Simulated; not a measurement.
**Pd(111) / 1 layer Pt(111) / Pd(111): conductance against the plane-wave cutoff**

A convergence study of Pd(111) / 1 layer Pt(111) / Pd(111) over the plane-wave cutoff.

Main program and level: unnamed code; plane-wave DFT, PBE, PAW files; ballistic transport by layer matching (Landauer), zero bias.

### 1. The starting structure

The cell holds 9 atoms: 8 Pd and 1 Pt. Cell: a = 2.751 Å, b = 2.751 Å, c = 20.268 Å, α = 90.0°, β = 90.0°, γ = 120.0°. It derives from Pd and Pt. Regions: lead, 8 atoms (8 Pd); films, 1 atom (1 Pt). The structure is stacked along c, and the current runs across the ab planes.

### 2. Rung 1

This rung of a ladder sets the plane-wave cutoff to 150 eV, coarser than advised. Energies from -0.27 to 0.27 eV in steps of 0.036 eV cover the slope of the Fermi function at 300 K, so the program can form a conductance.

Contents of input.yaml:

```yaml
crystal:
  lattice:
    - [2.7505039575, 0.0, 0.0]
    - [-1.3752519787, 2.3820063004, 0.0]
    - [0.0, 0.0, 20.2678765369]
  atoms:
    - { symbol: Pd, position: [0.0, 0.0, 0.0554023771] }
    - { symbol: Pd, position: [0.3333333333, 0.6666666667, 0.1662071312] }
    - { symbol: Pd, position: [0.6666666667, 0.3333333333, 0.2770118854] }
    - { symbol: Pd, position: [0.0, 0.0, 0.3878166396] }
    - { symbol: Pt, position: [0.3333333333, 0.6666666667, 0.5] }
    - { symbol: Pd, position: [0.6666666667, 0.3333333333, 0.6121833604] }
    - { symbol: Pd, position: [0.0, 0.0, 0.7229881146] }
    - { symbol: Pd, position: [0.3333333333, 0.6666666667, 0.8337928688] }
    - { symbol: Pd, position: [0.6666666667, 0.3333333333, 0.9445976229] }
kpoints:
  mp_grid: { grid: [13, 13, 2] }
hamiltonian:
  xc: pbe
scf:
  occupations: { method: fermi_dirac, width: 0.1 }
output:
  transmission:
    leads: [[0, 1]]
    kmesh: [20, 20]
    e_range: [-0.27, 0.27]
    de: 0.036
basis:
  ecutwfc: 150
```

The run is started by

```
> dft run input.yaml --threads 4 --pin off --max-ram 8192MiB --backend cpu --events-out ev --progress --plain --runs-dir out
```

Numbers of over 12 decimals in the logs are rounded to 6 here.

Log:

```text
Warning: basis.ecutwfc = 150 eV is below the records' recommended 420 eV, and the density's cutoff is lower with it unless basis.ecutrho_ratio is high enough to keep the records' density cutoff: compare with a run at a higher cutoff
Warning: basis.ecutrho_ratio 4 (ecutrho = 600 eV, dense FFT grid 12×12×81): the grid does not resolve the core-correction charge of Pt (measure 0.66 e/Å^2.5), Pd (0.09); warned from 0.08. The energy and each atom's force then go with where the atoms sit on the grid: [figures from the program's tests cut] If this deck is also warned that a cutoff or its ratio is below what is recommended, mend that before anything bel [...]
Engine: dft, x86_64-unknown-linux-gnu
Pseudopotentials: kind: paw
Pseudopotential: Pd, paw, valence charge 18, recommended cutoff 420 eV (normal), Pd.paw
Pseudopotential: Pt, paw, valence charge 18, recommended cutoff 420 eV (normal), Pt.paw
Functional definition: PBE
  parameter kappa = 0.804
  parameter beta = 0.066725
  exchange = pbe_x(kappa = kappa, mu = beta*pi^2/3)
  correlation = pbe_c(beta = beta)
Crystal: 9 atoms, lattice volume = 132.789 Å³
Basis set: ecut = 150 eV, 551 PW (Γ)
Bands: 98, of which v1, the nominal top of the filled ones, is band 81 counted from 1 (80 counted from 0)
Symmetry: 12 space group operations
Space group: P-3m1 (ITA 164), of the structure as read, at distance tolerance 5.1e-5 Å
k-points: 42 of 338
Non-local potential: Pd, projectors of the file, l = 0: 2, l = 1: 2, l = 2: 2, l = 3: 1
Non-local potential: Pt, projectors of the file, l = 0: 3, l = 1: 2, l = 2: 2, l = 3: 1
PAW form: soft (Blöchl's): semilocal exchange-correlation on the pseudo side does not see the compensation charge
PAW one-centre angular grid: Pd, 590 points (default); XC on 64 Gauss nodes
PAW one-centre angular grid: Pt, 590 points (default); XC on 64 Gauss nodes
Initial density: superposition of atomic densities (neutral atoms: chi_scale 0, normalization atom), corrected by the library's trained network
Initial wavefunctions: pseudopotential atomic-orbital guess
Functional: x = pbe(κ = 0.804, μ = 0.219515), c = pbe(β = 0.066725)
SCF iter   1: F=—  HF=-67908.969475 eV  |F-HF|=—  |Δ(HF+E_count)|=         —  Δρ=5.25e-1  dr2=2.49e2  ethr=1.77e-3  ⟨swp⟩=5.4  Hψ=12483  notcnv=0  defer=63
preconditioner: auto → Kerker (q_TF=auto, 2.820 Å⁻¹)  [metal: Δε(μ)=0.003 eV  Ē_g=9.674 eV  σ=0.100 eV  W_gap=0.01  n_scr=60 (ndim 8)  ℏωp=30.6 eV  f_vac=0.000  D(μ)=14.46/eV (n_scr^D=166)]
SCF iter   2: F=—  HF=-67823.098569 eV  |F-HF|=—  |Δ(HF+E_count)|=    8.59e1  Δρ=2.86e-1  dr2=6.78e1  ethr=1.77e-3  ⟨swp⟩=2.9  Hψ=9344  notcnv=0  defer=272
SCF iter   3: F=—  HF=-67791.028759 eV  |F-HF|=—  |Δ(HF+E_count)|=    3.21e1  Δρ=1.82e-2  dr2=4.80e-1  ethr=1.77e-3  ⟨swp⟩=3.0  Hψ=10014  notcnv=0  defer=303
SCF iter   4: F=—  HF=-67791.142719 eV  |F-HF|=—  |Δ(HF+E_count)|=   1.14e-1  Δρ=4.69e-3  dr2=5.76e-2  ethr=2.96e-4  ⟨swp⟩=2.0  Hψ=6145  notcnv=0  defer=304
SCF iter   5: F=—  HF=-67791.141398 eV  |F-HF|=—  |Δ(HF+E_count)|=   1.32e-3  Δρ=5.99e-4  dr2=6.44e-4  ethr=3.55e-5  ⟨swp⟩=1.0  Hψ=3933  notcnv=0  defer=304
SCF iter   6: F=—  HF=-67791.141692 eV  |F-HF|=—  |Δ(HF+E_count)|=   2.94e-4  Δρ=1.46e-4  dr2=6.43e-5  ethr=3.98e-7  ⟨swp⟩=2.1  Hψ=5529  notcnv=0  defer=304
SCF iter   7: F=—  HF=-67791.141693 eV  |F-HF|=—  |Δ(HF+E_count)|=   1.00e-6  Δρ=3.74e-5  dr2=1.34e-5  ethr=3.97e-8  ⟨swp⟩=1.0  Hψ=3773  notcnv=0  defer=304
SCF iter   8: F=—  HF=-67791.141692 eV  |F-HF|=—  |Δ(HF+E_count)|=   4.25e-7  Δρ=8.71e-6  dr2=9.62e-7  ethr=8.25e-9  ⟨swp⟩=1.0  Hψ=3773  notcnv=0  defer=304
SCF iter   9: F=-67791.141692 eV  HF=-67791.141692 eV  |F-HF|=7.16e-8  |Δ(HF+E_count)|=   1.49e-8  Δρ=2.78e-6  dr2=7.97e-8  ethr=6.17e-11  ⟨swp⟩=8.4  Hψ=11586  notcnv=0
SCF 1 converged in 9 iterations: F = -67791.141692 eV  dr2 = 7.97e-8
  greatest PAW one-centre occupation: 1.149 electrons in one spin orbital (limit 2), on the Pd atom at site 8 (counted from 0), in its partial waves of l = 1
transmission: 132 of 1320 steps passed
transmission: 264 of 1320 steps passed
[...]
transmission: 1320 of 1320 steps passed
Second SCF, for the conductance: iteration 1, dr2 1.928e-2 eV
Second SCF, for the conductance: iteration 2, dr2 1.082e-2 eV
Second SCF, for the conductance: iteration 3, dr2 3.626e-4 eV
Second SCF, for the conductance: iteration 4, dr2 6.855e-6 eV
Second SCF, for the conductance: iteration 5, dr2 7.418e-7 eV
Second SCF, for the conductance: iteration 6, dr2 3.829e-8 eV
transmission: 132 of 1320 steps passed
transmission: 264 of 1320 steps passed
[...]
transmission: 1320 of 1320 steps passed
SCF converged after 9 iterations
Free energy (F): -67791.141692 eV
Harris-Foulkes:  -67791.141692 eV  (|F-HF|=7.16e-8)
Internal energy: -67790.871047 eV  (E = F + TS)
E sigma→0 (E₀):  -67791.006370 eV
Entropy (-TS):   -0.270645 eV (-30.072 meV/atom)
Fermi energy:    20.078431 eV
--- Per-component energies (eV) ---
  E_band       = -1746.601970
  E_kinetic    = 5420.084914
  E_local      = -13983.901546  (includes V_loc(G=0)·N_el)
  E_nonlocal   = 1106.540521
  E_hartree    = 5252.881163
  E_xc         = -1786.016578
  E_vxc        = -2224.717466  (∫ρ·V_xc dr)
  E_paw        = -39080.540317  (= ΣΔE_a)
  E_vpaw       = -2570.687318  (= ΣTr[D̂ρ^β])
  E_aug_tail   = 0.316220  (compensation charges beyond the density's cutoff)
  E_ewald      = -24720.235423
  E_smearing   = -0.270645  (= −TS)
  E_closure    = 0.000000  (closes the sum)
  Σ components = -67791.141692   (vs F -67791.141692, Δ=0.00e0)
--- Band table (eV; the first three rows and the last of 42) ---
  k-point 0: bands = [... 77 lower, 18.7612, 19.6536, 19.6536, 19.6592, 19.6592, 19.7119, 19.7119, 20.2829, ... 13 higher]
  k-point 1: bands = [... 77 lower, 18.8527, 18.8527, 19.6546, 19.6546, 19.6629, 19.6629, 19.9530, 19.9530, ... 13 higher]
  k-point 2: bands = [... 77 lower, 18.6572, 18.8012, 19.0704, 19.1366, 19.4269, 19.5619, 19.6410, 19.7012, ... 13 higher]
  k-point 41: bands = [... 77 lower, 19.4913, 19.5353, 19.7772, 19.8991, 25.5315, 26.6981, 27.3907, 28.2213, ... 13 higher]
--- Transmission ---
  basis      : 19 plane waves across, 30 finite elements along
  points     : 44, standing for a mesh of 20 x 20
  filling    : by a second SCF (6 iterations) under fermi_dirac of width 0.025852 eV on a mesh of 20 x 20 x 9, whose Fermi level is 20.029020 eV
  energies   : 16 from -0.270000 to 0.270000 eV about the Fermi level, 0.036000 eV apart; the leads are filled to 0.000000 eV, and channels, transmission and decay are at 0.018000 eV
  crystal 0  : Pd1, at the sites [0, 1], period 2.2458 Å, over 17.97 Å; its Hamiltonian steps by up to 1.0 meV
    offset         : up to 0.0000 Å between an atom of the period and one for which it stands
    filled         : the energies don't show the level at which it is neutral, so that its conductances can be far off (widen output.transmission.e_range or lay more layers, and without a second SCF fill by fermi_dirac at their temperature on more k-points)
    channels       : 5.875000e-1 a spin
    conductance    : 6.9476e14 S/m² at 300 K; may be off by some 0.0 % by where its bands' edges are placed, 8.1 % from the k-mesh
    slowest decay  : 0.2939 /Å at (0.4000, 0.0000)
  junction   : crystal 0 to crystal 0, 0.70 to 18.72 Å
    transmission   : 5.212060e-1 a spin
    conductance    : 6.1519e14 S/m² at 300 K (5.9087e14 on every other point, 6.1528e14 on every other energy)
    error estimate : 0.0 % from the energy spacing and 0.0 % from band edges of the leads and from resonances (wavevectors taken as independent; lower de), 5.9 % from the k-mesh, 0.0 % from the steps of its leads' Hamiltonians or their offsets (lay more layers)
    resistance     : 1.8612e-4 Ω µm² beyond half of each lead's own
```

Elapsed: 13 s, on 4 threads of AMD EPYC 9R14 (Zen 4), shared host; peak memory 1.2 GiB; 49 s of CPU time.

The run finished; it serves as a test, and its numbers are not taken as the result.

### 3. Rung 2

This rung of a ladder sets the plane-wave cutoff to 200 eV, coarser than advised.

Changes to input.yaml since step 2:

```diff
@@ -28,2 +28,2 @@
 basis:
-  ecutwfc: 150
+  ecutwfc: 200
```

Log:

```text
[...]
Crystal: 9 atoms, lattice volume = 132.789 Å³
Basis set: ecut = 200 eV, 881 PW (Γ)
Bands: 98, of which v1, the nominal top of the filled ones, is band 81 counted from 1 (80 counted from 0)
Symmetry: 12 space group operations
[...]
k-points: 42 of 338
[...]
SCF iter   1: F=—  HF=-68208.486156 eV  |F-HF|=—  |Δ(HF+E_count)|=         —  Δρ=1.80e-1  dr2=2.34e1  ethr=1.77e-3  ⟨swp⟩=4.6  Hψ=12114  notcnv=0  defer=40
[...]
SCF iter   9: F=-68198.794718 eV  HF=-68198.794718 eV  |F-HF|=7.63e-8  |Δ(HF+E_count)|=   6.02e-8  Δρ=3.32e-6  dr2=8.60e-8  ethr=6.17e-11  ⟨swp⟩=7.5  Hψ=11154  notcnv=0
SCF 1 converged in 9 iterations: F = -68198.794718 eV  dr2 = 8.60e-8
[...]
transmission: 120 of 1188 steps passed
transmission: 240 of 1188 steps passed
[...]
transmission: 1188 of 1188 steps passed
Second SCF, for the conductance: iteration 1, dr2 6.824e-3 eV
Second SCF, for the conductance: iteration 2, dr2 2.181e-3 eV
Second SCF, for the conductance: iteration 3, dr2 2.046e-4 eV
Second SCF, for the conductance: iteration 4, dr2 2.234e-5 eV
Second SCF, for the conductance: iteration 5, dr2 3.874e-7 eV
Second SCF, for the conductance: iteration 6, dr2 1.510e-7 eV
Second SCF, for the conductance: iteration 7, dr2 7.551e-9 eV
transmission: 120 of 1188 steps passed
transmission: 240 of 1188 steps passed
[...]
transmission: 1188 of 1188 steps passed
SCF converged after 9 iterations
Free energy (F): -68198.794718 eV
[...]
Internal energy: -68198.238787 eV  (E = F + TS)
E sigma→0 (E₀):  -68198.516752 eV
Entropy (-TS):   -0.555931 eV (-61.770 meV/atom)
Fermi energy:    20.021960 eV
[...]
--- Band table (eV; the first three rows and the last of 42) ---
  k-point 0: bands = [... 77 lower, 19.0613, 19.0898, 19.0898, 19.3866, 19.3866, 19.4412, 19.4412, 20.1613, ... 13 higher]
  k-point 1: bands = [... 77 lower, 19.1298, 19.1298, 19.1736, 19.1736, 19.6644, 19.8049, 19.9280, 19.9280, ... 13 higher]
  k-point 2: bands = [... 77 lower, 19.0725, 19.1272, 19.1596, 19.2395, 19.3524, 19.3720, 19.8426, 19.8505, ... 13 higher]
  k-point 41: bands = [... 77 lower, 19.7060, 19.7703, 19.8006, 19.8639, 24.6110, 25.1310, 25.6178, 25.7190, ... 13 higher]
--- Transmission ---
  basis      : 31 plane waves across, 27 finite elements along
  points     : 44, standing for a mesh of 20 x 20
[...]
channels       : 4.675000e-1 a spin
[...]
slowest decay  : 0.1390 /Å at (0.3000, 0.1000)
  junction   : crystal 0 to crystal 0, 0.70 to 18.72 Å
    transmission   : 4.096759e-1 a spin
[...]
resistance     : 2.2618e-4 Ω µm² beyond half of each lead's own
```

Elapsed: 20 s, on 4 threads; peak memory 1.5 GiB; 73 s of CPU time.

The run finished; it serves as a test, and its numbers are not taken as the result.

### 4. Rung 3

This rung of a ladder sets the plane-wave cutoff to 250 eV, coarser than advised.

Changes to input.yaml since step 3:

```diff
@@ -28,2 +28,2 @@
 basis:
-  ecutwfc: 200
+  ecutwfc: 250
```

Log:

```text
[...]
Crystal: 9 atoms, lattice volume = 132.789 Å³
Basis set: ecut = 250 eV, 1229 PW (Γ)
Bands: 98, of which v1, the nominal top of the filled ones, is band 81 counted from 1 (80 counted from 0)
Symmetry: 12 space group operations
[...]
k-points: 42 of 338
[...]
SCF iter   1: F=—  HF=-68290.770362 eV  |F-HF|=—  |Δ(HF+E_count)|=         —  Δρ=4.76e-2  dr2=1.65e0  ethr=1.77e-3  ⟨swp⟩=5.1  Hψ=13185  notcnv=0  defer=121
[...]
SCF iter   9: F=-68290.296075 eV  HF=-68290.296075 eV  |F-HF|=8.45e-9  |Δ(HF+E_count)|=  9.31e-10  Δρ=1.34e-6  dr2=1.03e-8  ethr=6.17e-11  ⟨swp⟩=1.0  Hψ=8124  notcnv=0
SCF 1 converged in 9 iterations: F = -68290.296075 eV  dr2 = 1.03e-8
[...]
transmission: 141 of 1408 steps passed
transmission: 284 of 1408 steps passed
[...]
transmission: 1408 of 1408 steps passed
SCF converged after 9 iterations
Free energy (F): -68290.296075 eV
[...]
Internal energy: -68289.780857 eV  (E = F + TS)
E sigma→0 (E₀):  -68290.038466 eV
Entropy (-TS):   -0.515218 eV (-57.246 meV/atom)
Fermi energy:    20.299999 eV
[...]
--- Band table (eV; the first three rows and the last of 42) ---
  k-point 0: bands = [... 77 lower, 18.9871, 19.0006, 19.0006, 19.5164, 19.5164, 19.5693, 19.5693, 20.1584, ... 13 higher]
  k-point 1: bands = [... 77 lower, 19.1941, 19.1941, 19.2388, 19.2388, 19.4264, 19.5644, 19.8204, 19.8204, ... 13 higher]
  k-point 2: bands = [... 77 lower, 19.1087, 19.1557, 19.2380, 19.2820, 19.3131, 19.3742, 19.7753, 19.8650, ... 13 higher]
  k-point 41: bands = [... 77 lower, 20.0502, 20.0733, 20.1333, 20.3269, 24.8116, 25.2044, 25.6981, 25.7687, ... 13 higher]
--- Transmission ---
  basis      : 37 plane waves across, 32 finite elements along
  points     : 44, standing for a mesh of 20 x 20
  filling    : by the input's occupations and mesh, since the crystals that have channels conduct as metals do. If one of these is a semiconductor, that mesh has misplaced its level
[...]
filled         : 242.8 meV over the level at which it is neutral
    channels       : 7.525000e-1 a spin
[...]
slowest decay  : 0.0692 /Å at (0.4000, 0.0500)
  junction   : crystal 0 to crystal 0, 0.70 to 18.72 Å
    transmission   : 5.913242e-1 a spin
[...]
resistance     : 2.9459e-4 Ω µm² beyond half of each lead's own
```

It took 8.1 s on 4 threads; peak memory 0.61 GiB; 27 s of CPU time.

The run finished; it serves as a test, and its numbers are not taken as the result.

### 5. Rung 4

This rung of a ladder sets the plane-wave cutoff to 300 eV, coarser than advised.

Changes to input.yaml since step 4:

```diff
@@ -28,2 +28,2 @@
 basis:
-  ecutwfc: 250
+  ecutwfc: 300
```

Log:

```text
[...]
Crystal: 9 atoms, lattice volume = 132.789 Å³
Basis set: ecut = 300 eV, 1533 PW (Γ)
Bands: 98, of which v1, the nominal top of the filled ones, is band 81 counted from 1 (80 counted from 0)
Symmetry: 12 space group operations
[...]
k-points: 42 of 338
[...]
SCF iter   1: F=—  HF=-68304.476342 eV  |F-HF|=—  |Δ(HF+E_count)|=         —  Δρ=1.04e-2  dr2=1.60e-1  ethr=1.77e-3  ⟨swp⟩=5.3  Hψ=13971  notcnv=0  defer=167
[...]
SCF iter   8: F=-68304.471499 eV  HF=-68304.471499 eV  |F-HF|=5.01e-9  |Δ(HF+E_count)|=   4.48e-9  Δρ=2.24e-6  dr2=1.09e-8  ethr=6.17e-11  ⟨swp⟩=1.0  Hψ=8120  notcnv=0
SCF 1 converged in 8 iterations: F = -68304.471499 eV  dr2 = 1.09e-8
[...]
transmission: 148 of 1452 steps passed
transmission: 292 of 1452 steps passed
[...]
transmission: 1452 of 1452 steps passed
SCF converged after 8 iterations
Free energy (F): -68304.471499 eV
[...]
Internal energy: -68303.934427 eV  (E = F + TS)
E sigma→0 (E₀):  -68304.202963 eV
Entropy (-TS):   -0.537072 eV (-59.675 meV/atom)
Fermi energy:    20.298294 eV
[...]
--- Band table (eV; the first three rows and the last of 42) ---
  k-point 0: bands = [... 77 lower, 19.0341, 19.0583, 19.0583, 19.6125, 19.6125, 19.6588, 19.6588, 20.1601, ... 13 higher]
  k-point 1: bands = [... 77 lower, 19.2777, 19.2777, 19.3180, 19.3180, 19.4438, 19.5815, 19.9201, 19.9201, ... 13 higher]
  k-point 2: bands = [... 77 lower, 19.0958, 19.1031, 19.2714, 19.3121, 19.3547, 19.4482, 19.8813, 19.9384, ... 13 higher]
  k-point 41: bands = [... 77 lower, 20.0446, 20.0974, 20.1398, 20.3093, 24.7641, 25.1245, 25.6302, 25.6926, ... 13 higher]
--- Transmission ---
  basis      : 37 plane waves across, 33 finite elements along
  points     : 44, standing for a mesh of 20 x 20
[...]
filled         : 64.4 meV over the level at which it is neutral
    channels       : 1.202500e0 a spin
[...]
slowest decay  : 0.1883 /Å at (0.3500, 0.3000)
  junction   : crystal 0 to crystal 0, 0.70 to 18.72 Å
    transmission   : 9.993583e-1 a spin
[...]
resistance     : 1.3225e-4 Ω µm² beyond half of each lead's own
```

The job ended after 13 s (4 threads; peak memory 0.66 GiB; 44 s of CPU time).

The run finished; it serves as a test, and its numbers are not taken as the result.

### 6. Rung 5

This rung of a ladder sets the plane-wave cutoff to 360 eV, coarser than advised.

Changes to input.yaml since step 5:

```diff
@@ -28,2 +28,2 @@
 basis:
-  ecutwfc: 300
+  ecutwfc: 360
```

Log:

```text
[...]
Crystal: 9 atoms, lattice volume = 132.789 Å³
Basis set: ecut = 360 eV, 2097 PW (Γ)
Bands: 98, of which v1, the nominal top of the filled ones, is band 81 counted from 1 (80 counted from 0)
Symmetry: 12 space group operations
[...]
k-points: 42 of 338
[...]
SCF iter   1: F=—  HF=-68306.017098 eV  |F-HF|=—  |Δ(HF+E_count)|=         —  Δρ=3.95e-3  dr2=1.10e-1  ethr=1.77e-3  ⟨swp⟩=5.3  Hψ=14234  notcnv=0  defer=166
[...]
SCF iter   8: F=-68306.017405 eV  HF=-68306.017405 eV  |F-HF|=8.93e-9  |Δ(HF+E_count)|=  6.11e-10  Δρ=1.50e-6  dr2=1.09e-8  ethr=6.17e-11  ⟨swp⟩=1.0  Hψ=8120  notcnv=0
SCF 1 converged in 8 iterations: F = -68306.017405 eV  dr2 = 1.09e-8
[...]
transmission: 152 of 1496 steps passed
transmission: 300 of 1496 steps passed
[...]
transmission: 1496 of 1496 steps passed
SCF converged after 8 iterations
Free energy (F): -68306.017405 eV
[...]
Internal energy: -68305.480189 eV  (E = F + TS)
E sigma→0 (E₀):  -68305.748797 eV
Entropy (-TS):   -0.537216 eV (-59.691 meV/atom)
Fermi energy:    20.316914 eV
[...]
--- Band table (eV; the first three rows and the last of 42) ---
  k-point 0: bands = [... 77 lower, 19.0557, 19.0790, 19.0790, 19.6221, 19.6221, 19.6685, 19.6685, 20.1741, ... 13 higher]
  k-point 1: bands = [... 77 lower, 19.2974, 19.2974, 19.3371, 19.3371, 19.4321, 19.5703, 19.9416, 19.9416, ... 13 higher]
  k-point 2: bands = [... 77 lower, 19.1103, 19.1224, 19.2804, 19.3306, 19.3711, 19.4638, 19.8953, 19.9526, ... 13 higher]
  k-point 41: bands = [... 77 lower, 20.0669, 20.1125, 20.1562, 20.3274, 24.7694, 25.1247, 25.6295, 25.6904, ... 13 higher]
--- Transmission ---
  basis      : 55 plane waves across, 34 finite elements along
  points     : 44, standing for a mesh of 20 x 20
[...]
filled         : 45.9 meV over the level at which it is neutral
    channels       : 1.292500e0 a spin
[...]
slowest decay  : 0.1751 /Å at (0.3500, 0.3000)
  junction   : crystal 0 to crystal 0, 0.70 to 18.72 Å
    transmission   : 1.098440e0 a spin
[...]
resistance     : 1.1336e-4 Ω µm² beyond half of each lead's own
```

Elapsed: 17 s, on 4 threads; peak memory 0.74 GiB; 59 s of CPU time.

The run finished; it serves as a test, and its numbers are not taken as the result.

(Continued in part 2 of 2.)

[Logs are printed without paths, hosts, clocks, repeated set-up lines and the standing remarks that a program may print on its own settings, such as how far it seeks lower states.]

[Hosts, paths, dates, database ids (printed as entryN), source tags and the programs' standing remarks are cut or masked in the printed files.]
